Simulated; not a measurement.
## Stretching the linear Ni chain

Wanted: energy, moment and open channels of the linear Ni chain from 12 % compression to 30 % stretch.

Program: an electronic-structure code. Level of theory: DFT PBE, plane waves, PAW; relaxation of a chain's period, in the first sound run; inputs show where later runs differ. Results are calculated unless marked as measured.

Most raw output is cut from this account.

## 1. The structure

The cell holds 1 atom: 1 Ni. Cell: a = 7.500 Å, b = 7.500 Å, c = 2.306 Å, α = 90.0°, β = 90.0°, γ = 90.0°. Vacuum lies along a and b. The structure's axis is c.

## 2. Relaxing the period

Band widths follow the bond lengths, so the chain is relaxed first. The atoms and the third cell vector are free; the box across stays fixed as vacuum. Moments are seeded so that a magnetic state can form if it lies lower. A Fermi-Dirac smearing is set since the result may be a metal. The pressure printed is a third of the stress's trace over the whole box, vacuum included; only the stress along the axis is relaxed.

input.yaml reads:

```yaml
crystal:
  lattice:
    - [7.5, 0.0, 0.0]
    - [0.0, 7.5, 0.0]
    - [0.0, 0.0, 2.3064]
  atoms:
    - { symbol: Ni, position: [0.5, 0.5, 0.0], spin: 1.0 }
magnetization:
  spin_polarized: true
kpoints:
  mp_grid: { grid: [1, 1, 35] }
scf:
  occupations: { method: fermi_dirac, width: 0.05 }
hamiltonian:
  xc: pbe
relax:
  cell: { fix: [a, b, alpha, beta, gamma] }
  max_steps: 60
```

The run is started by

```sh
$ dft run input.yaml --threads 4 --pin off --max-ram 8192MiB --backend cpu --events-out ev --progress --plain --runs-dir out
```

It took 6.6 s on 4 threads of Arm Neoverse V2, shared host; peak memory 0.4 GiB; 22 s of CPU time.

Step by step:

```
step  energy less that of the first step (eV)  largest force component (eV/Å)  pressure (GPa)  volume (Å³)
   1                                   0.0000                          0.0000           -0.78       129.73
   2                                  -0.0271                          0.0000           -0.60       127.39
   3                                  -0.0480                          0.0000            0.16       120.98
   4                                  -0.0516                          0.0000           -0.07       122.62
  5*                                  -0.0510                          0.0000           -0.07       122.62
```

Relaxation steps marked * repeat the geometry before them on a plane-wave basis chosen anew for their cell, so energy and pressure can jump there.

```csv
cell as run,before,after,change
c (Å),2.306,2.180,-5.5 %
```

Final coordinates:

```xyz
1
Lattice="7.5000 0.0000 0.0000 0.0000 7.5000 0.0000 0.0000 0.0000 2.1798" Properties=species:S:1:pos:R:3
Ni    3.7500    3.7500    0.0000
```

Numbers from this step:

```
energy at zero smearing    : -5836.9478 eV
total moment               : 1.157 μB
absolute moment            : 1.194 μB
cell length along the wire : 2.180 Å
```

Site moment by atom:

```csv
atom,site moment (μB)
Ni1,1.11
```

The cell's length comes to 2.180 Å with an absolute moment of 1.19 μB a cell.

## 3. The chain at a fixed length, period over the relaxed period 0.88, k-mesh 1×1×42

This step: DFT PBE, plane waves, PAW; channels and complex bands of a perfect chain.

The period is set to 0.88 times the relaxed one: shorter bonds widen the bands.

The cell differs from the one that the last finished run ended in (c 2.180 → 1.918 Å).

input.yaml, the sections that differ from step 2:

```yaml
crystal:
  lattice:
    - [7.5, 0.0, 0.0]
    - [0.0, 7.5, 0.0]
    - [0.0, 0.0, 1.9182496841]
  atoms:
    - { symbol: Ni, position: [0.5, 0.5, 0.0], spin: 1.11 }
kpoints:
  mp_grid: { grid: [1, 1, 42] }
output:
  transmission:
    e_range: [-2, 2]
    de: 0.035
    kmesh: [1, 1]
    reduced_basis: true
    leads: [[0, 0]]
  stress: true
# magnetization, scf, hamiltonian: as in step 2
# relax: removed
```

Wall time 20 s (4 threads); peak memory 0.49 GiB; 67 s of CPU time.

Numbers from this step:

```yaml
energy_at_zero_smearing: -5836.5293 eV
total_moment: 1.087 μB
absolute_moment: 1.104 μB
channels_at_the_energy_nearest_the_fermi_level_spin_up: 1
channels_at_the_energy_nearest_the_fermi_level_spin_down: 5
conductance_of_the_lead_as_this_run_defines_it: 3.084 G₀
band_gap: 0 eV
```

Open channels of the lead against energy, zero at the Fermi level:

```csv
energy (eV),spin up,spin down
-2.000,5,3
-1.895,5,4
-1.790,6,4
-1.685,6,4
-1.615,6,4
-1.510,6,4
-1.405,6,4
-1.300,6,4
-1.195,6,4
-1.090,6,5
-0.985,5,6
-0.915,5,6
-0.810,5,6
-0.705,4,6
-0.600,4,6
-0.495,4,6
-0.390,4,6
-0.285,3,6
-0.215,3,6
-0.110,1,6
-0.005,1,5
0.100,1,5
0.205,1,4
0.310,1,4
0.415,1,4
0.485,1,4
0.590,1,4
0.695,1,4
0.800,1,4
0.905,1,4
1.010,1,3
1.115,1,1
1.185,1,1
1.290,1,1
1.395,1,1
1.500,1,1
1.605,1,1
1.710,1,1
1.815,1,1
1.885,1,1
```

Site moment by atom:

```csv
atom,site moment (μB)
Ni1,1.00
```

At the computed energy nearest the Fermi level there are 1 spin-up and 5 spin-down channels, and the thermal average gives 3.08 G₀.

## 4. The chain at a fixed length, period over the relaxed period 0.92, k-mesh 1×1×40

The period is set to 0.92 times the relaxed one: shorter bonds widen the bands.

The cell differs from the one that the last finished run ended in (c 1.918 → 2.005 Å).

Edit input.yaml of step 3 so:

```diff
@@ -4,3 +4,3 @@
     - [0.0, 7.5, 0.0]
-    - [0.0, 0.0, 1.9182496841]
+    - [0.0, 0.0, 2.0054428516]
   atoms:
@@ -10,3 +10,3 @@
 kpoints:
-  mp_grid: { grid: [1, 1, 42] }
+  mp_grid: { grid: [1, 1, 40] }
 scf:
```

It took 19 s on 4 threads; peak memory 0.48 GiB; 63 s of CPU time.

At the computed energy nearest the Fermi level there are 1 spin-up and 5 spin-down channels, and the thermal average gives 3.01 G₀.

For the conductance of the lead as this run defines it, step 3 gave 3.08 G₀; this run, with period over the relaxed period 0.92 and k-mesh 1×1×40, gives 3.01 G₀ (-2 %).

## 5. The chain at a fixed length, period over the relaxed period 0.96, k-mesh 1×1×39

The period is set to 0.96 times the relaxed one: shorter bonds widen the bands.

The cell differs from the one that the last finished run ended in (c 2.005 → 2.093 Å).

Edit input.yaml of step 4 so:

```diff
@@ -4,3 +4,3 @@
     - [0.0, 7.5, 0.0]
-    - [0.0, 0.0, 2.0054428516]
+    - [0.0, 0.0, 2.092636019]
   atoms:
@@ -10,3 +10,3 @@
 kpoints:
-  mp_grid: { grid: [1, 1, 40] }
+  mp_grid: { grid: [1, 1, 39] }
 scf:
```

Run time: 22 s. Hardware: 4 threads; peak memory 0.49 GiB.

At the computed energy nearest the Fermi level there are 1 spin-up and 5 spin-down channels, and the thermal average gives 3.00 G₀.

Between step 3 and this run (period over the relaxed period 0.96 and k-mesh 1×1×39) the value for the conductance of the lead as this run defines it moves from 3.08 G₀ to 3.00 G₀ (-3 %).

## 6. The chain at a fixed length, period over the relaxed period 1, k-mesh 1×1×37

The period is set to 1.0 times the relaxed one, as the point of reference.

Edit input.yaml of step 5 so:

```diff
@@ -4,3 +4,3 @@
     - [0.0, 7.5, 0.0]
-    - [0.0, 0.0, 2.092636019]
+    - [0.0, 0.0, 2.1798291865]
   atoms:
@@ -10,3 +10,3 @@
 kpoints:
-  mp_grid: { grid: [1, 1, 39] }
+  mp_grid: { grid: [1, 1, 37] }
 scf:
```

The job ended after 22 s (4 threads; peak memory 0.48 GiB).

Open channels of the lead against energy, zero at the Fermi level:

```csv
energy (eV),spin up,spin down
-2.00,3,1
-1.90,3,1
-1.79,4,3
-1.69,5,3
-1.58,5,3
-1.48,5,3
-1.37,6,3
-1.23,5,4
-1.12,5,4
-1.02,5,4
-0.92,5,4
-0.81,4,4
-0.70,3,5
-0.60,1,5
-0.49,1,5
-0.39,1,6
-0.28,1,6
-0.18,1,6
-0.07,1,5
-0.01,1,5
0.07,1,5
0.17,1,4
0.28,1,4
0.38,1,4
0.48,1,3
0.59,1,3
0.69,1,1
0.80,1,1
0.91,1,1
1.01,1,1
1.11,1,1
1.22,1,1
1.36,1,1
1.47,1,1
1.57,1,1
1.68,1,1
1.78,1,1
1.89,1,1
1.99,1,1
```

At the computed energy nearest the Fermi level there are 1 spin-up and 5 spin-down channels, and the thermal average gives 3.00 G₀.

## 7. At a set period, period over the relaxed period 1.04, k-mesh 1×1×36

The period is set to 1.04 times the relaxed one: longer bonds narrow the bands.

The cell differs from the one that the last finished run ended in (c 2.180 → 2.267 Å).

Edit input.yaml of step 6 so:

```diff
@@ -4,3 +4,3 @@
     - [0.0, 7.5, 0.0]
-    - [0.0, 0.0, 2.1798291865]
+    - [0.0, 0.0, 2.2670223539]
   atoms:
@@ -10,3 +10,3 @@
 kpoints:
-  mp_grid: { grid: [1, 1, 37] }
+  mp_grid: { grid: [1, 1, 36] }
 scf:
```

Wall time 21 s (4 threads); peak memory 0.49 GiB; 74 s of CPU time.

At the computed energy nearest the Fermi level there are 1 spin-up and 5 spin-down channels, and the thermal average gives 3.00 G₀. The change of length costs 0.027 eV a cell and leaves an absolute moment of 1.21 μB a cell.

Between step 3 and this run (period over the relaxed period 1.04 and k-mesh 1×1×36) the value for the conductance of the lead as this run defines it moves from 3.08 G₀ to 3.00 G₀ (-3 %).

## 8. At a set period, period over the relaxed period 1.08, k-mesh 1×1×34

The period is set to 1.08 times the relaxed one: longer bonds narrow the bands.

The cell differs from the one that the last finished run ended in (c 2.267 → 2.354 Å).

Edit input.yaml of step 7 so:

```diff
@@ -4,3 +4,3 @@
     - [0.0, 7.5, 0.0]
-    - [0.0, 0.0, 2.2670223539]
+    - [0.0, 0.0, 2.3542155214]
   atoms:
@@ -10,3 +10,3 @@
 kpoints:
-  mp_grid: { grid: [1, 1, 36] }
+  mp_grid: { grid: [1, 1, 34] }
 scf:
```

It took 21 s on 4 threads; peak memory 0.48 GiB.

At the computed energy nearest the Fermi level there are 1 spin-up and 5 spin-down channels, and the thermal average gives 3.00 G₀. The change of length costs 0.097 eV a cell and leaves an absolute moment of 1.23 μB a cell.

Between step 3 and this run (period over the relaxed period 1.08 and k-mesh 1×1×34) the value for the conductance of the lead as this run defines it moves from 3.08 G₀ to 3.00 G₀ (-3 %).

## 9. At a set period, period over the relaxed period 1.13, k-mesh 1×1×33

The period is set to 1.13 times the relaxed one: longer bonds narrow the bands.

The cell differs from the one that the last finished run ended in (c 2.354 → 2.463 Å).

Edit input.yaml of step 8 so:

```diff
@@ -4,3 +4,3 @@
     - [0.0, 7.5, 0.0]
-    - [0.0, 0.0, 2.3542155214]
+    - [0.0, 0.0, 2.4632069807]
   atoms:
@@ -10,3 +10,3 @@
 kpoints:
-  mp_grid: { grid: [1, 1, 34] }
+  mp_grid: { grid: [1, 1, 33] }
 scf:
```

It took 23 s on 4 threads; peak memory 0.51 GiB.

At the computed energy nearest the Fermi level there are 1 spin-up and 5 spin-down channels, and the thermal average gives 3.00 G₀. The change of length costs 0.217 eV a cell and leaves an absolute moment of 1.23 μB a cell.

Between step 3 and this run (period over the relaxed period 1.13 and k-mesh 1×1×33) the value for the conductance of the lead as this run defines it moves from 3.08 G₀ to 3.00 G₀ (-3 %).

## 10. The chain at a fixed length, period over the relaxed period 1.2, k-mesh 1×1×31

The period is set to 1.2 times the relaxed one: longer bonds narrow the bands.

The cell differs from the one that the last finished run ended in (c 2.463 → 2.616 Å).

Edit input.yaml of step 9 so:

```diff
@@ -4,3 +4,3 @@
     - [0.0, 7.5, 0.0]
-    - [0.0, 0.0, 2.4632069807]
+    - [0.0, 0.0, 2.6157950238]
   atoms:
@@ -10,3 +10,3 @@
 kpoints:
-  mp_grid: { grid: [1, 1, 33] }
+  mp_grid: { grid: [1, 1, 31] }
 scf:
```

Wall time 42 s (4 threads); peak memory 0.51 GiB.

At the computed energy nearest the Fermi level there are 1 spin-up and 3 spin-down channels, and the thermal average gives 2.06 G₀. The change of length costs 0.398 eV a cell and leaves an absolute moment of 1.26 μB a cell.

Between step 3 and this run (period over the relaxed period 1.2 and k-mesh 1×1×31) the value for the conductance of the lead as this run defines it moves from 3.08 G₀ to 2.06 G₀ (-33 %).

## 11. The chain at a fixed length, period over the relaxed period 1.3, k-mesh 1×1×29

The period is set to 1.3 times the relaxed one: longer bonds narrow the bands.

The cell differs from the one that the last finished run ended in (c 2.616 → 2.834 Å).

Edit input.yaml of step 10 so:

```diff
@@ -4,3 +4,3 @@
     - [0.0, 7.5, 0.0]
-    - [0.0, 0.0, 2.6157950238]
+    - [0.0, 0.0, 2.8337779424]
   atoms:
@@ -10,3 +10,3 @@
 kpoints:
-  mp_grid: { grid: [1, 1, 31] }
+  mp_grid: { grid: [1, 1, 29] }
 scf:
```

It took 55 s on 4 threads; peak memory 0.47 GiB; 3.3 min of CPU time.

The open channels of the lead by energy, zero at the Fermi level:

| energy (eV) | spin up | spin down |
| --- | --- | --- |
| -2.000 | 2 | 1 |
| -1.790 | 2 | 1 |
| -1.615 | 3 | 1 |
| -1.405 | 3 | 1 |
| -1.195 | 2 | 1 |
| -0.985 | 2 | 2 |
| -0.810 | 1 | 2 |
| -0.600 | 1 | 3 |
| -0.390 | 1 | 3 |
| -0.215 | 1 | 3 |
| -0.005 | 1 | 3 |
| 0.205 | 1 | 3 |
| 0.415 | 1 | 1 |
| 0.590 | 1 | 1 |
| 0.800 | 1 | 1 |
| 1.010 | 1 | 1 |
| 1.185 | 1 | 1 |
| 1.395 | 1 | 1 |
| 1.605 | 1 | 1 |
| 1.815 | 1 | 1 |

At the computed energy nearest the Fermi level there are 1 spin-up and 3 spin-down channels, and the thermal average gives 1.86 G₀. The change of length costs 0.647 eV a cell and leaves an absolute moment of 1.31 μB a cell.

Between step 3 and this run (period over the relaxed period 1.3 and k-mesh 1×1×29) the value for the conductance of the lead as this run defines it moves from 3.08 G₀ to 1.86 G₀ (-40 %).

## 12. The series together

Times are for 4 threads of Arm Neoverse V2, shared host. The runs compared:

| no. | period over the relaxed period | conductance of the lead as this run defines it (G₀) | absolute moment (μB) | energy at zero smearing less the lowest (eV) | time | memory (GiB) |
| --- | --- | --- | --- | --- | --- | --- |
| 1 | 0.88 | 3.084 | 1.104 | 0.4196 | 20 s | 0.49 |
| 2 | 0.92 | 3.014 | 1.137 | 0.1609 | 19 s | 0.48 |
| 3 | 0.96 | 3.002 | 1.165 | 0.03573 | 22 s | 0.49 |
| 4 | 1 | 3.000 | 1.182 | 0 | 22 s | 0.48 |
| 5 | 1.04 | 2.999 | 1.207 | 0.02688 | 21 s | 0.49 |
| 6 | 1.08 | 2.998 | 1.230 | 0.09701 | 21 s | 0.48 |
| 7 | 1.13 | 2.996 | 1.233 | 0.2172 | 23 s | 0.51 |
| 8 | 1.2 | 2.056 | 1.261 | 0.3979 | 42 s | 0.51 |
| 9 | 1.3 | 1.857 | 1.307 | 0.6474 | 55 s | 0.47 |

## 13. A repeat with changed settings

This step: DFT PBE, plane waves, PAW; channels and complex bands of a perfect chain; changed: output.transmission.reduced_basis = false, output.transmission.e_range = [-1, 1], output.transmission.de = 0.1.

The atoms of the run at the relaxed period are kept and the input is varied, to see whether the result depends on it.

input.yaml, the sections that differ from step 11:

```yaml
crystal:
  lattice:
    - [7.5, 0.0, 0.0]
    - [0.0, 7.5, 0.0]
    - [0.0, 0.0, 2.1798291865]
  atoms:
    - { symbol: Ni, position: [0.5, 0.5, 0.0], spin: 1.11 }
kpoints:
  mp_grid: { grid: [1, 1, 37] }
output:
  transmission:
    e_range: [-1, 1]
    de: 0.1
    kmesh: [1, 1]
    reduced_basis: false
    leads: [[0, 0]]
  stress: true
# magnetization, scf, hamiltonian: as in step 11
```

The job ended after 41 s (4 threads; peak memory 1.4 GiB).

This step gave:

```
energy at zero smearing                                   : -5836.9489 eV
total moment                                              : 1.139 μB
absolute moment                                           : 1.182 μB
channels at the energy nearest the Fermi level, spin down : 5
```

Open channels of the lead against energy, zero at the Fermi level:

| energy (eV) | spin up | spin down |
| --- | --- | --- |
| -1.000 | 5 | 4 |
| -0.900 | 5 | 4 |
| -0.800 | 4 | 4 |
| -0.700 | 3 | 5 |
| -0.600 | 1 | 5 |
| -0.500 | 1 | 5 |
| -0.400 | 1 | 6 |
| -0.300 | 1 | 6 |
| -0.200 | 1 | 6 |
| -0.100 | 1 | 5 |
| 0.000 | 1 | 5 |
| 0.100 | 1 | 5 |
| 0.200 | 1 | 4 |
| 0.300 | 1 | 4 |
| 0.400 | 1 | 4 |
| 0.500 | 1 | 3 |
| 0.600 | 1 | 3 |
| 0.700 | 1 | 1 |
| 0.800 | 1 | 1 |
| 0.900 | 1 | 1 |
| 1.000 | 1 | 1 |

It took 41 s against 22 s for the run it varies; the program gives no conductance for this window, step and temperature, so that result is lost.

The total moment, absolute moment, channels at the energy nearest the Fermi level, spin up and channels at the energy nearest the Fermi level, spin down stay within 0.2 % plus 0.001 of the run it varies.

## 14. Summary of results

| Property | Result |
| --- | --- |
| relaxed cell length | 2.180 Å |
| conductance at period × 0.88 | 3.08 G₀ |
| conductance at period × 1.0 | 3.00 G₀ |
| conductance at period × 1.13 | 3.00 G₀ |
| conductance at period × 1.3 | 1.86 G₀ |
| absolute moment at period × 0.88 | 1.10 μB |
| absolute moment at period × 1.0 | 1.18 μB |
| absolute moment at period × 1.3 | 1.31 μB |

The conductance goes from 3.08 G₀ at the shortest period to 1.86 G₀ at the longest, as band edges move through the Fermi level. Transport is coherent and elastic here: the atoms are frozen, so scattering by vibrations plays no part. No search over magnetic orders was made; another may lie lower. For the perfect chain only parallel moments were started; its antiparallel and spiral orders were not tested. Conductances of a perfect chain off the multiples of half a G0 come from band edges within the thermal window; the square box also splits pairs of bands that an isolated chain keeps degenerate, which moves such edges. The lead's cell of one atom keeps the chain straight and evenly spaced; a zigzag or dimerised form may lie lower.

[Logs are printed without paths, hosts, clocks, repeated set-up lines and the standing remarks that a program may print on its own settings, such as how far it seeks lower states.]

[Hosts, paths, dates, database ids (printed as entryN), source tags and the programs' standing remarks are cut or masked in the printed files.]
